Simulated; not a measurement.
# Electron–phonon scattering in Re-Rh stack of (100) layers, part 3 of 5

Aim: how strongly do electrons couple to phonons in Re-Rh stack of (100) layers, and what resistivity does that give?

DFT PBEsol, scalar-relativistic, plane waves, PAW; PAW set soft_1.

So far. Step 5 (Phonons by linear response: q 2×2×1, k 6×6×1): Among the solved wavevectors the lowest mode, translations apart, is -80.1 cm⁻¹, imaginary. Step 6 (Phonons: q 3×3×1, k 9×9×1): Among the solved wavevectors the lowest mode, translations apart, is 55.4 cm⁻¹, so these are real on this k mesh. This mesh lacks the wavevector at which the coarser one was unstable.

## Step 7: Resistivity: q 3×3×1, k 9×9×1, scattering 12×12×1

Phonons, couplings and the Boltzmann equation in one run.

input.yaml

```yaml
crystal:
  lattice:
    - [2.6381304369, 0.0, 0.0]
    - [0.0, 2.6381304369, 0.0]
    - [0.0, 0.0, 27.599999956]
  atoms:
    - { symbol: Re, position: [0.0, 0.0, 0.2018958921] }
    - { symbol: Rh, position: [0.5, 0.5, 0.265495413] }
  periodic: [true, true, false]
kpoints:
  mp_grid: { grid: [9, 9, 1] }
hamiltonian:
  xc: pbesol
  pseudopotentials: { kind: paw, paw: { folder: soft_1 }, xc_functional: pbe }
scf:
  occupations: { method: methfessel_paxton, width: 0.2 }
output:
  eigenvalues: true
phonons:
  method: dfpt
  qmesh: [3, 3, 1]
  temperatures: { t_max: 1000, t_step: 50 }
  qpath:
    path: [[0.0, 0.0, 0.0], [0.0, 0.5, 0.0], [0.5, 0.5, 0.0], [0.0, 0.0, 0.0]]
    npoints: 10
  electrical_resistivity:
    mesh: [12, 12, 1]
    temperatures: [20.0, 50.0, 77.0, 100.0, 150.0, 200.0, 300.0, 400.0, 600.0, 800.0]
  superconductivity: { mesh: [12, 12, 1] }
```

Launch:

```console
dft run input.yaml --threads 4 --pin off --max-ram 12288MiB --backend cpu --events-out ev --progress --plain --runs-dir out
```

Numbers of over 12 decimals in the logs are rounded to 6 here.

Output:

```text
[...]
Crystal: 2 atoms, lattice volume = 192.089 Å³
Basis set: ecut = 420 eV, 3777 PW (Γ), exchange–correlation on 36×36×384 points (8 copies of the dense FFT grid, shifted against one another)
Bands: 20, of which v1, the nominal top of the filled ones, is band 16 counted from 1 (15 counted from 0)
Symmetry: 8 space group operations
k-points: 15 of 81
[...]
SCF iter   1: F=—  HF=-17075.930435 eV  |F-HF|=—  |Δ(HF+E_count)|=         —  Δρ=4.83e-2  dr2=1.58e1  ethr=3.10e-3  ⟨swp⟩=11.9  Hψ=2568  notcnv=0
[...]
SCF iter  14: F=-17074.419779 eV  HF=-17074.419779 eV  |F-HF|=7.28e-12  |Δ(HF+E_count)|=  8.44e-10  S|Δr|=    0.00e0  Δρ=1.85e-8  dr2=1.53e-12  ethr=1.00e-12  ⟨swp⟩=15.1  Hψ=2515  notcnv=0
SCF 1 converged in 14 iterations: F = -17074.419779 eV  dr2 = 1.53e-12
[...]
SCF iter   1: F=—  HF=-17075.930435 eV  |F-HF|=—  |Δ(HF+E_count)|=         —  Δρ=4.83e-2  dr2=1.58e1  ethr=3.10e-3  ⟨swp⟩=11.9  Hψ=2568  notcnv=0
[...]
SCF iter  14: F=-17074.419779 eV  HF=-17074.419779 eV  |F-HF|=7.28e-12  |Δ(HF+E_count)|=   1.11e-9  S|Δr|=    0.00e0  Δρ=1.79e-8  dr2=1.36e-12  ethr=1.00e-12  ⟨swp⟩=3.7  Hψ=786  notcnv=0
SCF 2 converged in 14 iterations: F = -17074.419779 eV  dr2 = 1.36e-12
[...]
SCF converged after 14 iterations
[...]
Free energy (F): -17074.419779 eV
[...]
Internal energy: -17074.413218 eV  (E = F + TS)
E sigma→0 (E₀):  -17074.418139 eV
Entropy (-TS):   -0.006561 eV (-3.281 meV/atom)
Fermi energy:    -5.056341 eV
[...]
--- Band table (eV; the first three rows and the last of 15) ---
  k-point 0: bands = [... 12 lower, -6.8842, -6.8842, -6.4377, -5.8916, -5.1176, -3.0501, -2.8537, -2.8537]
  k-point 1: bands = [... 12 lower, -7.4601, -6.8695, -6.0688, -5.6184, -5.4553, -4.3734, -2.7613, -2.1648]
  k-point 2: bands = [... 12 lower, -7.6392, -6.8801, -6.2231, -6.1452, -5.4675, -4.3376, -3.0666, -2.4508]
  k-point 14: bands = [... 12 lower, -5.4364, -5.2927, -5.0614, -3.8365, -3.3551, -0.8388, -0.1194, 2.0147]
[...]
ASR residual: 2.084e-5 → 0.000e0 eV/Å²; symmetrization residual: 4.848e-7 eV/Å²
  ASR residual per site (eV/Å²): 2.08e-5 7.05e-6
  Γ frequencies (cm⁻¹): 0.00 0.00 0.00 165.45 165.45 223.12
--- Phonons (arbitrary-q DFPT): 3 irreducible q on the 3×3×1 mesh ---
[...]
interpolated dispersion: 31 rows × 6 modes
[...]
--- Electrical resistivity: potentials and phonons of a 3×3×1 supercell ---
  scattering by harmonic phonons alone, with no dipole-dipole term; scattering by other electrons, impurities, surfaces and spin disorder is left out, and so is spin–orbit coupling
  the resistivity is that of a variational response, whose dependence on the energy is improved iteratively
  tensors lie in the sheet's plane, the Hall coefficient along its normal; that, the resistivity and the plasma energy are of the whole cell, vacuum included; the cell is 27.600 Å high
  at the Fermi level of each mesh (of a tensor half of its trace):
           mesh   spin    states/(eV spin)  plasma energy (eV)         λ      λ_tr    ħω_log (meV)
        12×12×1                     0.8079              2.1191    0.2331    0.2839          13.138
          6×6×1                     0.5434              2.3596    0.2392    0.3325          12.552
          3×3×1                     0.7437              3.4074    0.4551    0.6452          11.245
  resistivity on the deck's mesh, µΩ·cm:
     T (K)       trace/2  mesh converged            xx            yy            zz    lowest order   relaxation time
     20.00     1.6386e-1              no     1.6386e-1     1.6386e-1      0.0000e0       3.7654e-1         2.8418e-1
     50.00      3.8285e0              no      3.8285e0      3.8285e0      0.0000e0        5.2890e0          3.7989e0
     77.00      1.0655e1              no      1.0655e1      1.0655e1      0.0000e0        1.2618e1          9.6539e0
    100.00      1.7231e1              no      1.7231e1      1.7231e1      0.0000e0        1.9433e1          1.5289e1
    150.00      3.1597e1              no      3.1597e1      3.1598e1      0.0000e0        3.4518e1          2.7763e1
    200.00      4.5801e1              no      4.5801e1      4.5801e1      0.0000e0        4.9585e1          4.0221e1
    300.00      7.3926e1              no      7.3926e1      7.3926e1      0.0000e0        7.9801e1          6.5059e1
    400.00      1.0243e2              no      1.0243e2      1.0243e2      0.0000e0        1.1080e2          9.0363e1
    600.00      1.6256e2              no      1.6256e2      1.6256e2      0.0000e0        1.7835e2          1.4410e2
    800.00      2.2728e2              no      2.2728e2      2.2728e2      0.0000e0        2.5612e2          2.0243e2
  sheet resistance at 20 K: 0.5937 Ω
  mean free path at 20 K (of a tensor half of its trace): 4108 nm by what each carries, 2702 by the Fermi surface alone
  Hall coefficient in a weak field at 20 K (along the normal): -1.180e-9 m³/C (how far it moves between the two finest meshes is not known); by each state's relaxation time: -9.545e-10 m³/C; by a constant relaxation time: -2.941e-10 m³/C
  sheet resistance at 50 K: 13.87 Ω
[...]
sheet resistance at 77 K: 38.60 Ω
[...]
sheet resistance at 100 K: 62.43 Ω
[...]
sheet resistance at 150 K: 114.5 Ω
[...]
sheet resistance at 200 K: 165.9 Ω
[...]
sheet resistance at 300 K: 267.8 Ω
[...]
sheet resistance at 400 K: 371.1 Ω
[...]
sheet resistance at 600 K: 589.0 Ω
[...]
sheet resistance at 800 K: 823.5 Ω
[...]
the resistivity times a path that all electrons share, by the Fermi surface of the deck's mesh alone (half of the trace): 4.428e-15 Ω·m²
  not converged in the mesh (λ; λ_tr; the resistivity at 20 K by 51.04 %; the resistivity at 50 K by 3.91 %; the resistivity at 77 K by 2.46 %; the resistivity at 100 K by 5.37 %; the resistivity at 150 K by 9.17 %; the resistivity at 200 K by 10.28 %; the resistivity at 300 K by 12.59 %; the resistivity at 400 K by 13.61 %; the resistivity at 600 K by 15.02 %; the resistivity at 800 K by 15.76 %): between neighbouri [...]
  vibrations of 9 cells: unjudged by the run; compare a larger repeat
  the changes of the potential over all sites missed a rigid shift's by 0.51 % (the site terms' by 0.01 %)
  at the force constants' own smearing the fine mesh and the k-points of their solves give squared frequencies that differ by 23.9 % of the larger at the most, at (0, 0.3333, 0)
--- Superconductivity: potentials and phonons of a 3×3×1 supercell ---
           mesh         λ    ħω_log (meV)  μ* declared at (meV)
        12×12×1    0.2331          13.138               17.049
          6×6×1    0.2392          12.552               15.825
          3×3×1    0.4551          11.245               14.820
  λ by the species' shares of the modes' patterns: Re 0.1430, Rh 0.0902
  with the Fermi level up to 32.2 meV (the hardest mode) off, states and modes as they are: density of states 0.7398 to 3.0435 /eV of one spin and cell, λ 0.2224 to 0.4009
  transition temperature on the deck's mesh (K), isotropic and anisotropic, restricted to the Fermi surface (FSR) and over the full bandwidth (FBW), and the last with the density of states resolved in a narrower window:
        μ*   McMillan   Allen–Dynes      iso. FSR      iso. FBW    aniso. FSR    aniso. FBW  narrow window
      0.08      0.015         0.015    none_found    none_found    none_found    none_found     none_found
      0.10      0.003         0.003    none_found    none_found    none_found    none_found     none_found
      0.12      0.000         0.000    none_found    none_found    none_found    none_found     none_found
      0.13      0.000         0.000    none_found    none_found    none_found    none_found     none_found
      0.14      0.000         0.000    none_found    none_found    none_found    none_found     none_found
      0.16      0.000         0.000    none_found    none_found    none_found    none_found     none_found
      0.20      0.000         0.000    none_found    none_found    none_found    none_found     none_found
  none_found: no transition down to 0.1 K
  isotope coefficients −∂ln Tc/∂ln M under μ* = 0.13, the force constants as they are, of the isotropic transitions restricted to the Fermi surface and over the full bandwidth: Re - and -, Rh - and -
  not converged in the mesh (λ): between neighbouring meshes, the two finest first, λ moves by 2.60 % and 90.26 % and the anisotropic transition temperature over the full bandwidth at μ* = 0.13 by nothing (neither mesh has one) and (not known); converged means that the two finest part by at most 2.00 % and 5.00 %
  vibrations of 9 cells: unjudged by the run; compare a larger repeat
[...]
```

Run time: 1.7 min. Hardware: 4 threads of Arm Neoverse V2, shared host; peak memory 2 GiB; 6.5 min of CPU time.

This step gave:

| Property | Result |
| --- | --- |
| cell height | 27.6 Å |
| sheet resistance 300K | 267.8 Ω/square, mean in the plane |
| resistivity at 300 K | 73.93 μΩ cm, mean of the axes, of the whole cell with its vacuum |
| coupling constant λ | 0.2331 |
| density of states at the Fermi level | 0.8079 states/eV a spin and cell |
| log mean phonon energy ħω_log | 13.14 meV |
| transport coupling constant λ_tr | 0.2839, 0.2839, 0 (xx, yy, zz) |
| Drude plasma energy | 2.119, 2.119, 0 eV (xx, yy, zz), of the whole cell with its vacuum |
| second-moment phonon energy ħω₂ | 17.05 meV |
| coupling λ by branch | 0.0865, 0.0394, 0.0368, 0.0368, 0.0195, 0.0142 (branches by rank of frequency) |

Some states were left unconverged by the eigensolver. By its own test the run is not converged in the mesh. λ = 0.233 and 268 Ω per square at 300 K. The run's own test puts 13 % between its two finest meshes on the component of the resistivity at 300 K that moves most, so it is not converged. A coarser mesh gave an imaginary mode at a wavevector that this mesh lacks.

[end of part 3 of 5]

[Logs are printed without paths, hosts, clocks, repeated set-up lines and the standing remarks that a program may print on its own settings, such as how far it seeks lower states.]

[Hosts, paths, dates, database ids (printed as entryN), source tags and the programs' standing remarks are cut or masked in the printed files.]
